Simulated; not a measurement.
# GeF2 (model cell, started as rutile), mode at q = (0, -0.5, -0.5) of 216.3i cm⁻¹, pattern of space group no. 2: energy from the parent against largest atomic shift, fitted and tested on a withheld row

System: GeF2 (model cell, started as rutile), mode at q = (0, -0.5, -0.5) of 216.3i cm⁻¹, pattern of space group no. 2, 4 Ge and 8 F in the cell. Cell as run: a = 5.239, b = 6.328, c = 6.328 Å, angles 68.2, 90.0, 90.0°, 12 atoms. From the study “GeF2 (model cell, started as rutile): a soft mode frozen in”.

Method: DFT PBE, scalar-relativistic, plane waves, PAW. Settings shared by all rows: cutoff 420 eV. Each path keeps the symmetry of its pattern, so a lower phase may lie along a pattern not tried. The volume moved by more than a tenth on the k mesh of the start, so the energy gain is rough. The starting cell was built on a prototype and not taken from a measurement, so the phase need not exist.

Computed values, one withheld:

| largest atomic shift (Å) | energy from the parent (meV/atom) |
| --- | --- |
| 0 | 0.00 |
| 0.04 | -1.64 |
| 0.08 | -6.37 |
| 0.14 | -17.98 |
| 0.22 | -36.32 |
| 0.32 | -44.89 |
| 0.45 | ? |

Choose a law, fit it, and give the withheld energy from the parent (largest atomic shift = 0.45 Å).

**Law.** Measured from the parent, where it is zero, the energy is expanded in even powers of the amplitude, as for a mode whose two signs are alike. In symbols, E = c2 u² + c4 u⁴ + c6 u⁶, with energy from the parent in meV/atom.

**Fit.** Least squares on 5 rows gives c2 = -1031.62, c4 = 5825.63 and c6 = -315.283.

| largest atomic shift (Å) | computed | fit | computed − fit |
| --- | --- | --- | --- |
| 0.04 | -1.64 | -1.636 | -0.004 |
| 0.08 | -6.37 | -6.364 | -0.006 |
| 0.14 | -17.98 | -17.984 | 0.004 |
| 0.22 | -36.32 | -36.319 | -0.001 |
| 0.32 | -44.89 | -44.890 | 0.000 |

The quadratic term is negative, so the parent is unstable along this mode; the fit's minimum lies at u = 0.299 Å, 45.9 meV/atom down.

**Prediction.** At largest atomic shift = 0.45 Å the law predicts 27.366 meV/atom. The computed value is 33.21 meV/atom, 5.844 above the prediction (21.4 % of it). The row lies beyond the fitted rows, so this is an extrapolation. The miss is 1500 times the rms residual of the fit, 0.004.

So the prediction fails: the law follows the fitted rows but not this one.

Wall times in the study that this comes from, which may hold more runs than are used here (PBE, GeF2, cutoff 420 eV), all on 8 threads of Arm Neoverse V2, shared host:

| run | atoms | k-mesh | q-mesh | runs | wall time |
| --- | --- | --- | --- | --- | --- |
| SCF | 6 | 4×4×6 | – | 2 | 0.63 to 1.1 s each |
| cell relaxation | 6 | 4×4×6 | – | 1 | 7.4 s |
| cell relaxation | 6 | 4×4×8 | – | 2 | 1.7 to 16 s each |
| DFPT phonons and Raman tensors | 6 | 4×4×8 | – | 1 | 3.6 min |
| DFPT phonons | 6 | 4×4×8 | 2×2×4 | 1 | 1.9 min |
| SCF | 12 | 4×4×4 | – | 22 | 1.9 to 5 s each |
| cell relaxation | 12 | 4×4×4 | – | 2 | 4.6 to 4.9 min each |

[Hosts, paths, dates, database ids (printed as entryN), source tags and the programs' standing remarks are cut or masked in the printed files.]
